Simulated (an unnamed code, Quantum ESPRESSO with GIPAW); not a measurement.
# 13C and 1H NMR of C3H4O, calculated

The task is to compute the NMR parameters of C3H4O site by site.

Main program and level: Quantum ESPRESSO with GIPAW 8.0dev (patched build); DFT, PBEsol, plane-wave PAW (pslibrary 1.0.0 recipes), scalar-relativistic, GIPAW; a patched development version of the program.

### Step 1. The structure

It takes space group C2/m (No. 12, monoclinic). Conventional cell: a = 12.402 Å, b = 6.470 Å, c = 6.321 Å, α = 90.00°, β = 93.69°, γ = 90.00°. Nearest to O lie 1 H at 1.08 Å and 1 C at 1.31 Å. Nearest to O lie 1 C at 1.26 Å. C has 3 H at 1.10 Å and 1 C at 1.48 Å nearest. C has 2 H at 1.10 Å and 2 C at 1.50 to 1.52 Å nearest. Nearest to C lie 2 H at 1.10 Å and 2 C at 1.50 to 1.52 Å. C has 1 O at 1.31 Å and 2 C at 1.38 to 1.50 Å nearest. Farther neighbours and most contacts between anions are not listed.

The cell is an entry of the Crystallography Open Database; it need not be the form that is stable at ambient conditions.

This structure had its atoms relaxed beforehand (DFT, PBEsol, plane-wave PAW (pslibrary 1.0.0 recipes), Quantum ESPRESSO with GIPAW), starting from the database entry, since shieldings follow bond lengths closely.

### Step 2. Ground state

First the ground state. The response equations take the occupied wavefunctions as exact, so conv_thr is set much tighter than for an energy. No empty states are asked for: the response is solved without them. The mesh has a spacing of 0.37 Å⁻¹ at most. The PAW files were made with ld1.x from the pslibrary 1.0.0 recipes, with GIPAW reconstruction switched on.

The input, scf.in:

```
&control
  calculation = 'scf'
  prefix = 'x'
  outdir = './tmp/'
  pseudo_dir = './'
/
&system
  ibrav = 0
  nat = 32
  ntyp = 3
  ecutwfc = 55
  ecutrho = 330
  nbnd = 44
/
&electrons
  conv_thr = 1.0d-10
  mixing_beta = 0.7
  electron_maxstep = 100
/
ATOMIC_SPECIES
  O 15.999 O.pbesol-n-kjpaw_psl.1.0.0-gipaw.UPF
  C 12.011 C.pbesol-n-kjpaw_psl.1.0.0-gipaw.UPF
  H 1.008 H.pbesol-kjpaw_psl.1.0.0-gipaw.UPF
CELL_PARAMETERS angstrom
  6.20100000 -3.23500000 0.00000000
  6.20100000 3.23500000 0.00000000
  -0.40680779 0.00000000 6.30789572
ATOMIC_POSITIONS crystal
  O 0.82192196 0.82192196 0.64002123
  O 0.17807804 0.17807804 0.35997877
  O 0.69423381 0.69423381 0.92179649
  O 0.30576619 0.30576619 0.07820351
  C 0.90389139 0.90389139 0.19682671
  C 0.09610861 0.09610861 0.80317329
  C 0.59741932 0.59741932 0.24035140
  C 0.40258068 0.40258068 0.75964860
  C 0.63693374 0.63693374 0.47284722
  C 0.36306626 0.36306626 0.52715278
  C 0.75753445 0.75753445 0.46806860
  C 0.24246555 0.24246555 0.53193140
  C 0.79162384 0.79162384 0.26371483
  C 0.20837616 0.20837616 0.73628517
  C 0.69845007 0.69845007 0.12185590
  C 0.30154993 0.30154993 0.87814410
  H 0.21864151 0.94415835 0.90116115
  H 0.05584165 0.78135849 0.09883885
  H 0.78135849 0.05584165 0.09883885
  H 0.94415835 0.21864151 0.90116115
  H 0.96397766 0.96397766 0.33272664
  H 0.03602234 0.03602234 0.66727336
  H 0.58855483 0.31556934 0.80516044
  H 0.68443066 0.41144517 0.19483956
  H 0.41144517 0.68443066 0.19483956
  H 0.31556934 0.58855483 0.80516044
  H 0.52575600 0.25347588 0.43936152
  H 0.74652412 0.47424400 0.56063848
  H 0.47424400 0.74652412 0.56063848
  H 0.25347588 0.52575600 0.43936152
  H 0.77476412 0.77476412 0.77738322
  H 0.22523588 0.22523588 0.22261678
K_POINTS automatic
  3 3 3 0 0 0
```

Command:

```
mpirun -np 4 pw.x -nk 4 -in scf.in > scf.out
```

The log of the run:

```text
using ibrav=0 with symmetry is DISCOURAGED, use correct ibrav instead

     bravais-lattice index     =            0
     lattice parameter (alat)  =      13.2170  a.u.
     unit-cell volume          =    1707.8398 (a.u.)^3
     number of atoms/cell      =           32
     number of atomic types    =            3
     number of electrons       =        88.00
     number of Kohn-Sham states=           44
     kinetic-energy cutoff     =      55.0000  Ry
     charge density cutoff     =     330.0000  Ry
     scf convergence threshold =      1.0E-10
     mixing beta               =       0.7000
     number of iterations used =            8  plain     mixing
     Exchange-correlation= SLA-PW-PSX-PSC
                           (   1   4  10   8   0   0   0)
[...]
O                 6.00    15.99900     O ( 1.00)
     C                 4.00    12.01100     C ( 1.00)
     H                 1.00     1.00800     H ( 1.00)

      4 Sym. Ops., with inversion, found
[...]
number of k points=    10
[...]
Dense  grid:   172895 G-vectors     FFT dimensions: (  80,  80,  72)

     Smooth grid:    94131 G-vectors     FFT dimensions: (  64,  64,  60)

     Check: negative core charge=   -0.000009

     Initial potential from superposition of free atoms

     starting charge      87.9993, renormalised to      88.0000
     Starting wfcs are   80 randomized atomic wfcs

     Self-consistent Calculation

     iteration #  1     ecut=    55.00 Ry     beta= 0.70
     Davidson diagonalization with overlap
     ethr =  1.00E-02,  avg # of iterations =  2.0

     total energy              =    -399.58382943 Ry
     estimated scf accuracy    <       3.07146113 Ry

     iteration #  2     ecut=    55.00 Ry     beta= 0.70
     Davidson diagonalization with overlap
     ethr =  3.49E-03,  avg # of iterations =  3.0

     total energy              =    -400.47662815 Ry
     estimated scf accuracy    <       0.41805945 Ry

     iteration #  3     ecut=    55.00 Ry     beta= 0.70
     Davidson diagonalization with overlap
     ethr =  4.75E-04,  avg # of iterations =  6.9

     total energy              =    -400.63647383 Ry
     estimated scf accuracy    <       0.38581477 Ry

[...]
total energy              =    -400.66002123 Ry
[...]
iteration # 31     ecut=    55.00 Ry     beta= 0.70
     Davidson diagonalization with overlap
     ethr =  1.35E-13,  avg # of iterations =  1.5

     total energy              =    -400.66002123 Ry
     estimated scf accuracy    <          1.5E-10 Ry

     iteration # 32     ecut=    55.00 Ry     beta= 0.70
     Davidson diagonalization with overlap
     ethr =  1.35E-13,  avg # of iterations =  6.2

     End of self-consistent calculation
     [one-electron energies left out]

!    total energy              =    -400.66002123 Ry
     total all-electron energy =     -1529.458687 Ry
     estimated scf accuracy    <          2.7E-11 Ry

     The total energy is the sum of the following terms:
     one-electron contribution =    -184.58632033 Ry
     hartree contribution      =     128.06522429 Ry
     xc contribution           =     -95.52574517 Ry
     ewald contribution        =    -141.22052301 Ry
     one-center paw contrib.   =    -107.39265700 Ry

     convergence has been achieved in  32 iterations
[...]
JOB DONE.
```

The job ended after 2.8 min (4 MPI ranks of Arm Neoverse V1, shared host; peak memory 0.99 GiB; 11 min of CPU time).

It converged in 32 cycles to an estimated accuracy of 3e-11 Ry, on 10 irreducible k-points.

### Step 3. Magnetic response

A uniform field breaks periodicity, so gipaw.x applies it as a wave of small q and takes the limit. It solves for the first-order states, builds the induced current and gets the field at each nucleus by Biot–Savart; the PAW spheres add what the smooth waves miss near the nuclei. pawproj makes the reconstruction use the PAW data sets' own projectors.

The input, nmr.in:

```
&inputgipaw
  job = 'nmr'
  prefix = 'x'
  tmp_dir = './tmp/'
  restart_mode = 'from_scratch'
  verbosity = 'low'
  q_gipaw = 0.01
  spline_ps = .true.
  conv_threshold = 1.0d-11
  use_nmr_macroscopic_shape = .false.
  pawproj(1) = .true.
  pawproj(2) = .true.
  pawproj(3) = .true.
/
```

Command:

```
mpirun -np 4 gipaw.x -in nmr.in > nmr.out
```

The log of the run:

```text
[banner, memory and clock lines left out]
[a note of our patched build left out]

     Parallelizing q-star over 1 images

     IMPORTANT: XC functional enforced from input :
     Exchange-correlation= PBESOL
                           (   1   4  10   8   0   0   0)
     Any further DFT definition will be discarded
     Please, verify this is what you really want

     Check: negative core charge=   -0.000009
[...]
projs nearly linearly dependent: l=0  n1,n2= 1, 2  s=  0.99970544
[...]
alpha_pv=     42.5966 eV

     spline_ps is .false., expect some extrapolation errors

     q-space interpolation up to    66.00 Rydberg

     GIPAW job: nmr
     NMR macroscopic correction: no
[...]
Computing the magnetic susceptibility     isolve=0    ethr=  0.1000E-10
     Starting from scratch
     k-point #    1 of    10      pool #  1    cpu time:       1.0
[...]
End of magnetic susceptibility calculation

     f-sum rule (1st term):
           -85.0044         -0.0000         -0.0081
            -0.0000        -85.0935          0.0000
            -0.0068          0.0000        -85.1275

     f-sum rule (2nd term):
            -1.0934         -0.0000          0.0074
             0.0000         -1.0055         -0.0000
             0.0067          0.0000         -0.9617

     f-sum rule (should be   -86.0955):
           -86.0978         -0.0000         -0.0006
            -0.0000        -86.0990          0.0000
            -0.0001          0.0000        -86.0891

[... susceptibilities left out ...]
     Contributions to the NMR chemical shifts: -------------------------------

     Macroscopic shape contribution in ppm:                    0.00
             0.0000          0.0000          0.0000
             0.0000          0.0000          0.0000
             0.0000          0.0000          0.0000

     Core contribution in ppm:

     Atom  1  O   pos: (  1.420210  0.000000  0.577226)  core sigma:         270.50
     Atom  2  O   pos: (  0.294831  0.000000  0.324660)  core sigma:         270.50
     Atom  3  O   pos: (  1.177403 -0.000000  0.831356)  core sigma:         270.50
     Atom  4  O   pos: (  0.537638  0.000000  0.070531)  core sigma:         270.50
     Atom  5  C   pos: (  1.591337 -0.000000  0.177515)  core sigma:         199.99
     Atom  6  C   pos: (  0.123704  0.000000  0.724371)  core sigma:         199.99
     Atom  7  C   pos: (  1.045367 -0.000000  0.216770)  core sigma:         199.99
     Atom  8  C   pos: (  0.669674 -0.000000  0.685117)  core sigma:         199.99
     Atom  9  C   pos: (  1.101912 -0.000000  0.426454)  core sigma:         199.99
     Atom 10  C   pos: (  0.613130  0.000000  0.475432)  core sigma:         199.99
     Atom 11  C   pos: (  1.316039 -0.000000  0.422145)  core sigma:         199.99
     Atom 12  C   pos: (  0.399002  0.000000  0.479742)  core sigma:         199.99
     Atom 13  C   pos: (  1.388373  0.000000  0.237841)  core sigma:         199.99
     Atom 14  C   pos: (  0.326668  0.000000  0.664046)  core sigma:         199.99
     Atom 15  C   pos: (  1.231408 -0.000000  0.109900)  core sigma:         199.99
     Atom 16  C   pos: (  0.483633  0.000000  0.791986)  core sigma:         199.99
     Atom 17  H   pos: (  0.978526  0.335575  0.812745)  core sigma:           0.00
     Atom 18  H   pos: (  0.736515  0.335575  0.089141)  core sigma:           0.00
     Atom 19  H   pos: (  0.736515 -0.335575  0.089141)  core sigma:           0.00
     Atom 20  H   pos: (  0.978526 -0.335575  0.812745)  core sigma:           0.00
     Atom 21  H   pos: (  1.689978  0.000000  0.300082)  core sigma:           0.00
     Atom 22  H   pos: (  0.025064 -0.000000  0.601805)  core sigma:           0.00
     Atom 23  H   pos: (  0.754767 -0.126264  0.726163)  core sigma:           0.00
     Atom 24  H   pos: (  0.960274 -0.126264  0.175723)  core sigma:           0.00
     Atom 25  H   pos: (  0.960274  0.126264  0.175723)  core sigma:           0.00
     Atom 26  H   pos: (  0.754767  0.126264  0.726163)  core sigma:           0.00
[...]
Atom 31  H   pos: (  1.328600  0.000000  0.701111)  core sigma:           0.00
     Atom 32  H   pos: (  0.386441  0.000000  0.200775)  core sigma:           0.00

     Bare contribution in ppm:

     Atom  1  O   pos: (  1.420210  0.000000  0.577226)  bare sigma:          11.84
[...]
Atom  2  O   pos: (  0.294831  0.000000  0.324660)  bare sigma:          11.84
[...]
Atom  3  O   pos: (  1.177403 -0.000000  0.831356)  bare sigma:         -30.43
[...]
Atom  4  O   pos: (  0.537638  0.000000  0.070531)  bare sigma:         -30.43
[...]
Atom  5  C   pos: (  1.591337 -0.000000  0.177515)  bare sigma:           5.20
[...]
Atom  6  C   pos: (  0.123704  0.000000  0.724371)  bare sigma:           5.20
[...]
Atom  7  C   pos: (  1.045367 -0.000000  0.216770)  bare sigma:          -9.55
[...]
Atom  8  C   pos: (  0.669674 -0.000000  0.685117)  bare sigma:          -9.55
[...]
Atom  9  C   pos: (  1.101912 -0.000000  0.426454)  bare sigma:          -7.20
[...]
(adopting the Simpson convention for anisotropy and asymmetry)-----------

     Atom  1  O   pos: (  1.420210  0.000000  0.577226)  Total sigma:          55.84
           -14.6625         -0.0000         25.4734
             0.0000        263.8672         -0.0000
            12.3560          0.0000        -81.6878

     O       1    anisotropy:    312.04    eta:    0.3700
[...]
Atom  2  O   pos: (  0.294831  0.000000  0.324660)  Total sigma:          55.84
[... its tensor is left out ...]
     Atom  3  O   pos: (  1.177403 -0.000000  0.831356)  Total sigma:         -86.82
          -183.8321          0.0000         25.5205
            -0.0000        280.1884         -0.0000
            14.6682          0.0000       -356.8044

     O       3    anisotropy:    550.51    eta:    0.4839
[...]
Atom  4  O   pos: (  0.537638  0.000000  0.070531)  Total sigma:         -86.82
[... its tensor is left out ...]
     Atom  5  C   pos: (  1.591337 -0.000000  0.177515)  Total sigma:         157.89
           163.6295          0.0000         -7.1530
            -0.0000        167.3435          0.0000
            -6.6610         -0.0000        142.7087

     C       5    anisotropy:    -25.89    eta:    0.0950
[...]
Atom  6  C   pos: (  0.123704  0.000000  0.724371)  Total sigma:         157.89
[... its tensor is left out ...]
     Atom  7  C   pos: (  1.045367 -0.000000  0.216770)  Total sigma:         130.82
           139.7387          0.0000        -13.2346
            -0.0000        120.2297          0.0000
           -13.9880          0.0000        132.5042

     C       7    anisotropy:     29.07    eta:    0.0933
[...]
Atom  8  C   pos: (  0.669674 -0.000000  0.685117)  Total sigma:         130.82
[... its tensor is left out ...]
     Atom  9  C   pos: (  1.101912 -0.000000  0.426454)  Total sigma:         135.21
           148.1087         -0.0000         -0.7909
             0.0000        128.3465         -0.0000
             3.5203         -0.0000        129.1683

     C       9    anisotropy:     19.50    eta:    0.0557
[...]
Atom 10  C   pos: (  0.613130  0.000000  0.475432)  Total sigma:         135.21
[... its tensor is left out ...]
     Atom 11  C   pos: (  1.316039 -0.000000  0.422145)  Total sigma:         -35.73
           -95.3153          0.0000        -28.8170
             0.0000         74.9197         -0.0000
           -22.2017         -0.0000        -86.8056

     C      11    anisotropy:    165.98    eta:    0.4674
[...]
Atom 12  C   pos: (  0.399002  0.000000  0.479742)  Total sigma:         -35.73
[... its tensor is left out ...]
     Atom 13  C   pos: (  1.388373  0.000000  0.237841)  Total sigma:          47.43
            11.8924         -0.0000         -6.0607
            -0.0000        130.3697          0.0000
            -9.5445          0.0000          0.0303

     C      13    anisotropy:    124.41    eta:    0.2363
[...]
Atom 14  C   pos: (  0.326668  0.000000  0.664046)  Total sigma:          47.43
[... its tensor is left out ...]
     Atom 15  C   pos: (  1.231408 -0.000000  0.109900)  Total sigma:         -44.10
           -91.1217          0.0000         13.6864
             0.0000         62.0983          0.0000
            25.7259          0.0000       -103.2681

     C      15    anisotropy:    159.29    eta:    0.3884
[...]
Atom 16  C   pos: (  0.483633  0.000000  0.791986)  Total sigma:         -44.10
[... its tensor is left out ...]
     Atom 17  H   pos: (  0.978526  0.335575  0.812745)  Total sigma:          21.83
            21.1427          1.6913         -2.2015
             1.7731         22.9619         -4.0936
            -1.1933         -2.8720         21.3773

     H      17    anisotropy:      7.42    eta:    0.3190
[...]
Atom 18  H   pos: (  0.736515  0.335575  0.089141)  Total sigma:          21.83
[... its tensor is left out ...]
     Atom 19  H   pos: (  0.736515 -0.335575  0.089141)  Total sigma:          21.83
[... its tensor is left out ...]
     Atom 20  H   pos: (  0.978526 -0.335575  0.812745)  Total sigma:          21.83
[... its tensor is left out ...]
     Atom 21  H   pos: (  1.689978  0.000000  0.300082)  Total sigma:          20.91
            24.2379          0.0000          3.6380
             0.0000         15.8191          0.0000
             2.5653         -0.0000         22.6794

     H      21    anisotropy:      8.62    eta:    0.7732
[...]
Atom 22  H   pos: (  0.025064 -0.000000  0.601805)  Total sigma:          20.91
[... its tensor is left out ...]
     Atom 23  H   pos: (  0.754767 -0.126264  0.726163)  Total sigma:          20.75
            21.0106         -3.1878          1.6786
            -4.3059         19.9874         -1.5102
             1.2238         -0.6612         21.2564

     H      23    anisotropy:      6.56    eta:    0.8467
[...]
Atom 24  H   pos: (  0.960274 -0.126264  0.175723)  Total sigma:          20.75
[... its tensor is left out ...]
     Atom 25  H   pos: (  0.960274  0.126264  0.175723)  Total sigma:          20.75
[... its tensor is left out ...]
     Atom 26  H   pos: (  0.754767  0.126264  0.726163)  Total sigma:          20.75
[... its tensor is left out ...]
     Atom 27  H   pos: (  0.665314 -0.125938  0.396254)  Total sigma:          21.07
            20.0576         -1.7627         -1.1281
            -2.0427         21.3360          4.2083
            -0.3295          2.4292         21.8106

     H      27    anisotropy:      6.69    eta:    0.4675
[...]
Atom 28  H   pos: (  1.049727 -0.125938  0.505632)  Total sigma:          21.07
[... its tensor is left out ...]
     Atom 29  H   pos: (  1.049727  0.125938  0.505632)  Total sigma:          21.07
[... its tensor is left out ...]
     Atom 30  H   pos: (  0.665314  0.125938  0.396254)  Total sigma:          21.07
[... its tensor is left out ...]
     Atom 31  H   pos: (  1.328600  0.000000  0.701111)  Total sigma:           6.09
             7.6557          0.0000        -11.8404
            -0.0000         -5.9444          0.0000
            -9.6052          0.0000         16.5442

     H      31    anisotropy:     26.43    eta:    0.3653
[...]
Atom 32  H   pos: (  0.386441  0.000000  0.200775)  Total sigma:           6.09
[... its tensor is left out ...]
```

It took 18 min on 4 MPI ranks; peak memory 0.69 GiB; 73 min of CPU time.

The f-sum rule is met to 0.0064 of 86.1 (0.007 %). Converged shieldings require that this miss be small, but a small miss does not prove them.

From the symmetric part of each tensor, with principal values σ11 ≤ σ22 ≤ σ33: σ_iso is their mean, the span is σ33 − σ11 and the skew 3(σ_iso − σ22)/span. (gipaw.x prints an anisotropy in another convention.)

| site | atom no. | atoms in cell | σ_iso (ppm) | span (ppm) | skew |
| --- | --- | --- | --- | --- | --- |
| O(1) | 1 | 2 | 55.8 | 350.5 | 0.56 |
| O(2) | 3 | 2 | -86.8 | 639.3 | 0.44 |
| C(1) | 5 | 2 | 157.9 | 26.7 | -0.88 |
| C(2) | 7 | 2 | 130.8 | 30.0 | 0.88 |
| C(3) | 9 | 2 | 135.2 | 19.9 | 0.93 |
| C(4) | 11 | 2 | -35.7 | 191.8 | 0.46 |
| C(5) | 13 | 2 | 47.4 | 134.2 | 0.71 |
| C(6) | 15 | 2 | -44.1 | 179.9 | 0.54 |
| H(1) | 17 | 4 | 21.83 | 8.21 | 0.62 |
| H(2) | 21 | 2 | 20.91 | 10.84 | 0.18 |
| H(3) | 23 | 4 | 20.75 | 8.41 | 0.12 |
| H(4) | 27 | 4 | 21.07 | 7.73 | 0.46 |
| H(5) | 31 | 2 | 6.09 | 29.65 | 0.57 |

The macroscopic shape term is switched off. For a spherical sample the valence susceptibility of this run would add about 7 ppm to every site, a rough estimate, since the susceptibility converges slowly and lacks part of the PAW terms. Differences within the crystal don't depend on it, but shieldings of different compounds can't be compared to better than a few ppm without it.

In this run the largest span is that of O(2) (site symmetry m), with principal values -359.1, -181.5 and 280.2 ppm. On O(2) the least shielded direction lies 5° off its short bond to C.

[end of part 1 of 2]

[Banner, clock, file and message-heading lines were taken out of the pw.x and gipaw.x logs.]

[Logs are printed without paths, hosts, clocks, repeated set-up lines and the standing remarks that a program may print on its own settings, such as how far it seeks lower states.]

[Hosts, paths, dates, database ids (printed as entryN), source tags and the programs' standing remarks are cut or masked in the printed files.]

[Where no reference line passes its bar on scatter, no shift is given, so a measured shift of this compound may stand uncompared.]
